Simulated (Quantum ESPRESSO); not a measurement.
# Grüneisen parameters and expansion of CdF2 (Fm-3m), part 5 of 9

Wanted: mode Grüneisen parameters of CdF2 and a free-energy fit over volumes.

Quantum ESPRESSO 7.5; DFT LDA, scalar-relativistic, plane waves, GBRV ultrasoft pseudopotentials.

So far. Step 4 (Self-consistent run): On a basis chosen for the relaxed cell the pressure is 0.078 GPa, small enough for phonons. Step 5 (Zone-centre response): The Born charges sum to zero within 9.4e-4 e; the rest is removed before use. Acoustic frequencies in this log differ from zero by the error of the sum rule, which ph.x does not impose.

## (6) A displaced supercell

One atom (for the harmonic constants) or a pair of atoms (for the cubic ones) is moved by a few hundredths of an ångström; the forces on all atoms give a column of force constants. The threshold is tight because the forces are small.

System of this step: CdF2. Symmetry: Imm2, No. 44, orthorhombic system. Conventional cell: a = 7.506 Å, b = 10.615 Å, c = 7.506 Å, α = 90.00°, β = 90.00°, γ = 90.00°. Cd has 8 F at 2.28 to 2.31 Å nearest. Nearest to Cd lie 8 F at 2.30 Å. F has 4 Cd at 2.28 to 2.30 Å nearest. Farther neighbours and most contacts between anions are not listed.

File disp-00001.in:

```
&CONTROL
  calculation = 'scf'
  prefix      = 'x'
  outdir      = './tmp'
  pseudo_dir  = './pseudo'
  tprnfor     = .true.
  disk_io     = 'none'
/
&SYSTEM
  ibrav       = 0
  nat         = 24
  ntyp        = 2
  ecutwfc     = 45.0
  ecutrho     = 270.0
  occupations = 'fixed'
  nbnd        = 106
/
&ELECTRONS
  conv_thr         = 1.0d-11
  mixing_beta      = 0.7
  electron_maxstep = 100
/
ATOMIC_SPECIES
 Cd    112.4140  Cd.upf
 F      18.9984  F.upf
CELL_PARAMETERS angstrom
     0.000000000    5.307443334    5.307443334
     5.307443334    0.000000000    5.307443334
     5.307443334    5.307443334    0.000000000
ATOMIC_POSITIONS crystal
 Cd     0.002664585   0.000000000   0.000000000
 Cd     0.500000000   0.000000000   0.000000000
 Cd     0.000000000   0.500000000   0.000000000
 Cd     0.500000000   0.500000000   0.000000000
 Cd     0.000000000   0.000000000   0.500000000
 Cd     0.500000000   0.000000000   0.500000000
 Cd     0.000000000   0.500000000   0.500000000
 Cd     0.500000000   0.500000000   0.500000000
 F      0.125000000   0.125000000   0.125000000
 F      0.625000000   0.125000000   0.125000000
 F      0.125000000   0.625000000   0.125000000
 F      0.625000000   0.625000000   0.125000000
 F      0.125000000   0.125000000   0.625000000
 F      0.625000000   0.125000000   0.625000000
 F      0.125000000   0.625000000   0.625000000
 F      0.625000000   0.625000000   0.625000000
 F      0.375000000   0.375000000   0.375000000
 F      0.875000000   0.375000000   0.375000000
 F      0.375000000   0.875000000   0.375000000
 F      0.875000000   0.875000000   0.375000000
 F      0.375000000   0.375000000   0.875000000
 F      0.875000000   0.375000000   0.875000000
 F      0.375000000   0.875000000   0.875000000
 F      0.875000000   0.875000000   0.875000000
K_POINTS automatic
 3 3 3 0 0 0
```

Run with:

```sh
OMP_NUM_THREADS=1 mpirun -n 4 pw.x -nk 4 -in disp-00001.in > disp-00001.out
```

Log:

```text
[banner, memory and clock lines left out]
Program PWSCF v.7.5

     Message from routine setup:
     using ibrav=0 with symmetry is DISCOURAGED, use correct ibrav instead

     G-vector sticks info

     bravais-lattice index     =            0
     lattice parameter (alat)  =      14.1840  a.u.
     unit-cell volume          =    2017.8213 (a.u.)^3
     number of atoms/cell      =           24
     number of atomic types    =            2
     number of electrons       =       208.00
     number of Kohn-Sham states=          106
     kinetic-energy cutoff     =      45.0000  Ry
     charge density cutoff     =     270.0000  Ry
     scf convergence threshold =      1.0E-11
     mixing beta               =       0.7000
     number of iterations used =            8  plain     mixing
     Exchange-correlation=  SLA  PZ   NOGX NOGC
                           (   1   1   0   0   0   0   0)

     celldm(1)=  14.184017  celldm(2)=   0.000000  celldm(3)=   0.000000
     celldm(4)=   0.000000  celldm(5)=   0.000000  celldm(6)=   0.000000

     crystal axes: (cart. coord. in units of alat)
               a(1) = (   0.000000   0.707107   0.707107 )
               a(2) = (   0.707107   0.000000   0.707107 )
               a(3) = (   0.707107   0.707107   0.000000 )

     reciprocal axes: (cart. coord. in units 2 pi/alat)
               b(1) = ( -0.707107  0.707107  0.707107 )
               b(2) = (  0.707107 -0.707107  0.707107 )
               b(3) = (  0.707107  0.707107 -0.707107 )

     PseudoPot. # 1 for Cd read from file:
     ./pseudo/Cd.upf
     Pseudo is Ultrasoft + core correction, Zval = 12.0
     Using radial grid of  889 points,  6 beta functions with:
                l(1) =   0
                l(2) =   0
                l(3) =   1
                l(4) =   1
                l(5) =   2
                l(6) =   2
     Q(r) pseudized with  6 coefficients,  rinner =    1.000   1.000   1.000
                                                       1.000   1.000

     PseudoPot. # 2 for F  read from file:
     ./pseudo/F.upf
     Pseudo is Ultrasoft, Zval =  7.0
     Using radial grid of  799 points,  4 beta functions with:
                l(1) =   0
                l(2) =   0
                l(3) =   1
                l(4) =   1
     Q(r) pseudized with  8 coefficients,  rinner =    0.950   0.950   0.950

     atomic species   valence    mass     pseudopotential
     Cd               12.00   112.41400     Cd( 1.00)
     F                 7.00    18.99840     F ( 1.00)

      4 Sym. Ops. (no inversion) found

   Cartesian axes

     site n.     atom                  positions (alat units)
         1        Cd     tau(   1) = (   0.0000000   0.0018841   0.0018841  )
         2        Cd     tau(   2) = (   0.0000000   0.3535534   0.3535534  )
         3        Cd     tau(   3) = (   0.3535534   0.0000000   0.3535534  )
         4        Cd     tau(   4) = (   0.3535534   0.3535534   0.7071068  )
         5        Cd     tau(   5) = (   0.3535534   0.3535534   0.0000000  )
         6        Cd     tau(   6) = (   0.3535534   0.7071068   0.3535534  )
         7        Cd     tau(   7) = (   0.7071068   0.3535534   0.3535534  )
         8        Cd     tau(   8) = (   0.7071068   0.7071068   0.7071068  )
         9        F      tau(   9) = (   0.1767767   0.1767767   0.1767767  )
        10        F      tau(  10) = (   0.1767767   0.5303301   0.5303301  )
        11        F      tau(  11) = (   0.5303301   0.1767767   0.5303301  )
        12        F      tau(  12) = (   0.5303301   0.5303301   0.8838835  )
        13        F      tau(  13) = (   0.5303301   0.5303301   0.1767767  )
        14        F      tau(  14) = (   0.5303301   0.8838835   0.5303301  )
        15        F      tau(  15) = (   0.8838835   0.5303301   0.5303301  )
        16        F      tau(  16) = (   0.8838835   0.8838835   0.8838835  )
        17        F      tau(  17) = (   0.5303301   0.5303301   0.5303301  )
        18        F      tau(  18) = (   0.5303301   0.8838835   0.8838835  )
        19        F      tau(  19) = (   0.8838835   0.5303301   0.8838835  )
        20        F      tau(  20) = (   0.8838835   0.8838835   1.2374369  )
        21        F      tau(  21) = (   0.8838835   0.8838835   0.5303301  )
        22        F      tau(  22) = (   0.8838835   1.2374369   0.8838835  )
        23        F      tau(  23) = (   1.2374369   0.8838835   0.8838835  )
        24        F      tau(  24) = (   1.2374369   1.2374369   1.2374369  )

     number of k points=     8
                       cart. coord. in units 2pi/alat
        k(    1) = (   0.0000000   0.0000000   0.0000000), wk =   0.0740741
        k(    2) = (   0.2357023   0.2357023  -0.2357023), wk =   0.2962963
        k(    3) = (   0.4714045   0.0000000  -0.0000000), wk =   0.1481481
        k(    4) = (  -0.0000000  -0.4714045   0.4714045), wk =   0.1481481
        k(    5) = (   0.2357023   0.2357023   0.2357023), wk =   0.2962963
        k(    6) = (  -0.0000000   0.4714045   0.0000000), wk =   0.2962963
        k(    7) = (  -0.4714045  -0.0000000  -0.4714045), wk =   0.5925926
        k(    8) = (   0.0000000   0.4714045   0.4714045), wk =   0.1481481

     Dense  grid:   150973 G-vectors     FFT dimensions: (  75,  75,  75)

     Smooth grid:    82243 G-vectors     FFT dimensions: (  64,  64,  64)

     Initial potential from superposition of free atoms

     starting charge     203.9998, renormalised to     208.0000

     negative rho (up, down):  1.626E-01 0.000E+00
     Starting wfcs are  136 randomized atomic wfcs

     per-process dynamical memory:   165.5 Mb

     Self-consistent Calculation

     iteration #  1     ecut=    45.00 Ry     beta= 0.70
     Davidson diagonalization with overlap
     ethr =  1.00E-02,  avg # of iterations =  2.0

     Threshold (ethr) on eigenvalues was too large:
     Diagonalizing with lowered threshold

     Davidson diagonalization with overlap
     ethr =  3.32E-04,  avg # of iterations =  1.5

     negative rho (up, down):  1.618E-01 0.000E+00

     total energy              =   -1694.08205629 Ry
     estimated scf accuracy    <       0.67005520 Ry

     iteration #  2     ecut=    45.00 Ry     beta= 0.70
     Davidson diagonalization with overlap
     ethr =  3.22E-04,  avg # of iterations =  3.0

     negative rho (up, down):  1.633E-01 0.000E+00

     total energy              =   -1694.21263311 Ry
     estimated scf accuracy    <       0.63546259 Ry

     iteration #  3     ecut=    45.00 Ry     beta= 0.70
     Davidson diagonalization with overlap
     ethr =  3.06E-04,  avg # of iterations =  2.0

     negative rho (up, down):  1.634E-01 0.000E+00

[...]
total energy              =   -1694.33909560 Ry
     estimated scf accuracy    <       0.00254035 Ry

     iteration #  5     ecut=    45.00 Ry     beta= 0.70
     Davidson diagonalization with overlap
     ethr =  1.22E-06,  avg # of iterations =  2.0

     negative rho (up, down):  1.636E-01 0.000E+00

     total energy              =   -1694.33937610 Ry
     estimated scf accuracy    <       0.00015361 Ry

     iteration #  6     ecut=    45.00 Ry     beta= 0.70
     Davidson diagonalization with overlap
     ethr =  7.39E-08,  avg # of iterations =  6.0

     negative rho (up, down):  1.636E-01 0.000E+00

     total energy              =   -1694.33946448 Ry
     estimated scf accuracy    <       0.00001358 Ry

     iteration #  7     ecut=    45.00 Ry     beta= 0.70
     Davidson diagonalization with overlap
     ethr =  6.53E-09,  avg # of iterations =  5.8

     negative rho (up, down):  1.637E-01 0.000E+00

     total energy              =   -1694.33946881 Ry
     estimated scf accuracy    <       0.00001009 Ry

     iteration #  8     ecut=    45.00 Ry     beta= 0.70
     Davidson diagonalization with overlap
     ethr =  4.85E-09,  avg # of iterations =  2.2

     negative rho (up, down):  1.637E-01 0.000E+00

     total energy              =   -1694.33947055 Ry
     estimated scf accuracy    <       0.00000021 Ry

     iteration #  9     ecut=    45.00 Ry     beta= 0.70
     Davidson diagonalization with overlap
     ethr =  1.01E-10,  avg # of iterations =  6.9

     negative rho (up, down):  1.637E-01 0.000E+00

     total energy              =   -1694.33947078 Ry
     estimated scf accuracy    <          8.2E-09 Ry

     iteration # 10     ecut=    45.00 Ry     beta= 0.70
     Davidson diagonalization with overlap
     ethr =  3.95E-12,  avg # of iterations =  5.4

     negative rho (up, down):  1.637E-01 0.000E+00

     total energy              =   -1694.33947078 Ry
     estimated scf accuracy    <          3.0E-09 Ry

     iteration # 11     ecut=    45.00 Ry     beta= 0.70
     Davidson diagonalization with overlap
     ethr =  1.45E-12,  avg # of iterations =  2.8

     negative rho (up, down):  1.637E-01 0.000E+00

     total energy              =   -1694.33947078 Ry
     estimated scf accuracy    <          4.0E-11 Ry

     iteration # 12     ecut=    45.00 Ry     beta= 0.70
     Davidson diagonalization with overlap
     ethr =  1.00E-13,  avg # of iterations =  4.5

     negative rho (up, down):  1.637E-01 0.000E+00

     total energy              =   -1694.33947078 Ry
     estimated scf accuracy    <          2.3E-11 Ry

     iteration # 13     ecut=    45.00 Ry     beta= 0.70
     Davidson diagonalization with overlap
     ethr =  1.00E-13,  avg # of iterations =  1.0

     negative rho (up, down):  1.637E-01 0.000E+00

     End of self-consistent calculation

          k = 0.0000 0.0000 0.0000 ( 10177 PWs)   bands (ev):

   -15.7677 -15.2113 -15.2091 -15.2058 -15.1254 -15.1230 -15.1220 -15.1220
   -15.0376 -15.0376 -15.0353 -15.0334 -14.8858 -14.8838 -14.8833 -14.4520
    -0.7939  -0.7939  -0.7938  -0.6897  -0.6896  -0.6896  -0.3879  -0.3876
    -0.3874  -0.3873  -0.3873  -0.3873  -0.3872  -0.3872   0.3708   0.3715
     0.3716   0.3716   0.3716   0.3717   0.7132   0.7132   0.7951   0.7951
     0.7952   0.7953   0.7953   0.7954   0.7954   0.7954   0.8544   0.8544
     0.8545   0.9874   0.9877   0.9878   0.9878   1.0609   1.0609   1.0610
     1.6582   1.6598   1.6599   1.6602   1.6603   1.6603   1.8415   1.8416
     1.8421   1.9214   1.9215   1.9216   1.9220   2.3905   2.3905   2.3908
     2.3915   2.8809   2.8810   2.8810   2.8811   2.8812   2.8813   2.8814
     2.8817   3.8322   3.8323   3.8325   4.3442   4.3443   4.3452   4.6033
     4.6034   4.6035   4.6598   4.6598   4.6598   4.6599   4.6600   4.6600
     4.6601   4.6602   4.8961   4.8961   4.8962   4.8963   4.8963   4.8966
     7.9062  12.2338

          k = 0.2357 0.2357-0.2357 ( 10255 PWs)   bands (ev):

   -15.6652 -15.4055 -15.2078 -15.2072 -15.2026 -15.1720 -15.1698 -15.1687
   -14.9719 -14.9707 -14.9700 -14.9054 -14.9039 -14.9024 -14.7721 -14.5427
    -0.6784  -0.6783  -0.4670  -0.4664  -0.4626  -0.4473  -0.4468  -0.4458
[...]
8.9328  10.8978

          k = 0.4714 0.0000-0.0000 ( 10294 PWs)   bands (ev):

[...]
9.1495  11.3932

          k =-0.0000-0.4714 0.4714 ( 10293 PWs)   bands (ev):

[...]
10.1373  10.6694

          k = 0.2357 0.2357 0.2357 ( 10255 PWs)   bands (ev):

[...]
8.9328  10.8978

          k =-0.0000 0.4714 0.0000 ( 10294 PWs)   bands (ev):

[...]
9.1495  11.3932

          k =-0.4714-0.0000-0.4714 ( 10293 PWs)   bands (ev):

[...]
10.1373  10.6684

          k = 0.0000 0.4714 0.4714 ( 10293 PWs)   bands (ev):

[...]
0.3919   0.5033   0.5313   0.5793   0.5798   0.6066   0.6727   0.6774
     0.6834   0.7277   0.7569   0.7571   0.7815   0.7816   0.8015   0.8016
     1.3422   1.3634   1.3641   1.5363   1.5365   2.1164   2.1169   2.2972
     2.4377   2.4381   2.4966   2.6547   2.6549   2.7104   2.7105   2.8556
     2.9644   2.9648   3.0335   3.0335   3.0767   3.0768   3.2331   3.3666
     3.3669   3.4639   3.4888   3.9770   3.9776   3.9943   4.2039   4.2042
     4.3815   4.3817   4.4107   4.4108   4.5355   4.5450   4.5458   4.5631
     4.6085   4.6640   4.6647   4.7427   4.8083   4.8088   4.8741   4.8743
    10.1373  10.6695

     highest occupied, lowest unoccupied level (ev):     4.9720    7.9062

!    total energy              =   -1694.33947078 Ry
     estimated scf accuracy    <          4.7E-12 Ry

     The total energy is the sum of the following terms:
     one-electron contribution =    -454.04964441 Ry
     hartree contribution      =     404.15483674 Ry
     xc contribution           =    -459.33653130 Ry
     ewald contribution        =   -1185.10813180 Ry

     convergence has been achieved in  13 iterations

     negative rho (up, down):  1.637E-01 0.000E+00

     Forces acting on atoms (cartesian axes, Ry/au):

     atom    1 type  1   force =     0.00000000   -0.00503913   -0.00503913
     atom    2 type  1   force =    -0.00000000    0.00149055    0.00149055
     atom    3 type  1   force =     0.00077066   -0.00057473    0.00071963
     atom    4 type  1   force =    -0.00077066    0.00071963   -0.00057473
     atom    5 type  1   force =     0.00077066    0.00071963   -0.00057473
     atom    6 type  1   force =    -0.00077066   -0.00057473    0.00071963
     atom    7 type  1   force =    -0.00000000   -0.00005110   -0.00005110
     atom    8 type  1   force =     0.00000000    0.00000030    0.00000030
     atom    9 type  2   force =     0.00066125    0.00085000    0.00085000
     atom   10 type  2   force =    -0.00053472    0.00073693    0.00073693
     atom   11 type  2   force =    -0.00000054    0.00019350    0.00019897
     atom   12 type  2   force =     0.00000119   -0.00017121   -0.00016707
     atom   13 type  2   force =    -0.00000054    0.00019897    0.00019350
     atom   14 type  2   force =     0.00000119   -0.00016707   -0.00017121
     atom   15 type  2   force =    -0.00017423    0.00000727    0.00000727
     atom   16 type  2   force =     0.00017773    0.00000640    0.00000640
     atom   17 type  2   force =     0.00017423    0.00000727    0.00000727
     atom   18 type  2   force =    -0.00017773    0.00000640    0.00000640
     atom   19 type  2   force =    -0.00000119   -0.00017121   -0.00016707
     atom   20 type  2   force =     0.00000054    0.00019350    0.00019897
     atom   21 type  2   force =    -0.00000119   -0.00016707   -0.00017121
     atom   22 type  2   force =     0.00000054    0.00019897    0.00019350
     atom   23 type  2   force =    -0.00066125    0.00085000    0.00085000
     atom   24 type  2   force =     0.00053472    0.00073693    0.00073693

     Total force =     0.008257     Total SCF correction =     0.000001
     Message from routine punch:
     Nothing written, as per user request (disk_io='none')
```

Elapsed: 3.5 min, on 4 MPI ranks of Arm Neoverse N1, shared host.

This step gave:

```yaml
gap_on_the_k_mesh: 2.934 eV
```

Force by atom:

| atom | x (eV/Å) | y (eV/Å) | z (eV/Å) | size |
| --- | --- | --- | --- | --- |
| Cd1 | 0.000 | -0.130 | -0.130 | 0.183 |
| Cd2 | 0.000 | 0.038 | 0.038 | 0.054 |
| Cd3 | 0.020 | -0.015 | 0.018 | 0.031 |
| Cd4 | -0.020 | 0.018 | -0.015 | 0.031 |
| Cd5 | 0.020 | 0.018 | -0.015 | 0.031 |
| Cd6 | -0.020 | -0.015 | 0.018 | 0.031 |
| Cd7 | 0.000 | -0.001 | -0.001 | 0.002 |
| Cd8 | 0.000 | 0.000 | 0.000 | 0.000 |
| F9 | 0.017 | 0.022 | 0.022 | 0.035 |
| F10 | -0.014 | 0.019 | 0.019 | 0.030 |
| F11 | 0.000 | 0.005 | 0.005 | 0.007 |
| F12 | 0.000 | -0.004 | -0.004 | 0.006 |
| F13 | 0.000 | 0.005 | 0.005 | 0.007 |
| F14 | 0.000 | -0.004 | -0.004 | 0.006 |
| F15 | -0.004 | 0.000 | 0.000 | 0.004 |
| F16 | 0.005 | 0.000 | 0.000 | 0.005 |
| F17 | 0.004 | 0.000 | 0.000 | 0.004 |
| F18 | -0.005 | 0.000 | 0.000 | 0.005 |
| F19 | 0.000 | -0.004 | -0.004 | 0.006 |
| F20 | 0.000 | 0.005 | 0.005 | 0.007 |
| F21 | 0.000 | -0.004 | -0.004 | 0.006 |
| F22 | 0.000 | 0.005 | 0.005 | 0.007 |
| F23 | -0.017 | 0.022 | 0.022 | 0.035 |
| F24 | 0.014 | 0.019 | 0.019 | 0.030 |

At this level the gap is 2.93 eV on the k-mesh of the self-consistent run, which can miss the band edges.

## (7) Forces on a displaced cell

One atom (for the harmonic constants) or a pair of atoms (for the cubic ones) is moved by a few hundredths of an ångström; the forces on all atoms give a column of force constants. The threshold is tight because the forces are small.

disp-00002.in, as its differences from disp-00001.in of step 6:

```diff
@@ -30,3 +30,3 @@
 ATOMIC_POSITIONS crystal
- Cd     0.002664585   0.000000000   0.000000000
+ Cd     0.000000000   0.000000000   0.000000000
  Cd     0.500000000   0.000000000   0.000000000
@@ -38,3 +38,3 @@
  Cd     0.500000000   0.500000000   0.500000000
- F      0.125000000   0.125000000   0.125000000
+ F      0.127664585   0.125000000   0.125000000
  F      0.625000000   0.125000000   0.125000000
```

Run with:

```sh
OMP_NUM_THREADS=1 mpirun -n 4 pw.x -nk 4 -in disp-00002.in > disp-00002.out
```

Log:

```text
[banner, memory and clock lines left out]
Program PWSCF v.7.5

     Message from routine setup:
     using ibrav=0 with symmetry is DISCOURAGED, use correct ibrav instead

     G-vector sticks info

     bravais-lattice index     =            0
     lattice parameter (alat)  =      14.1840  a.u.
     unit-cell volume          =    2017.8213 (a.u.)^3
     number of atoms/cell      =           24
     number of atomic types    =            2
     number of electrons       =       208.00
[...]
atom    1 type  1   force =     0.00053702    0.00074193    0.00074193
     atom    2 type  1   force =    -0.00065902    0.00084480    0.00084480
     atom    3 type  1   force =    -0.00000324    0.00019853    0.00019389
[...]
atom   23 type  2   force =     0.00000196   -0.00038524   -0.00038524
     atom   24 type  2   force =    -0.00000112    0.00005761    0.00005761

     Total force =     0.005465     Total SCF correction =     0.000001
     Message from routine punch:
     Nothing written, as per user request (disk_io='none')
[key lines of the parts left out:]
!    total energy              =   -1694.33952072 Ry
convergence has been achieved in  13 iterations
```

Run time: 5 min. Hardware: 4 MPI ranks; 20 min of CPU time.

[end of part 5 of 9]

[Logs are printed without paths, hosts, clocks, repeated set-up lines and the standing remarks that a program may print on its own settings, such as how far it seeks lower states.]

[Hosts, paths, dates, database ids (printed as entryN), source tags and the programs' standing remarks are cut or masked in the printed files.]

[A step with changed settings may run another functional than the one named; its input shows which.]

[Of the runs on displaced cells, only some may be shown.]
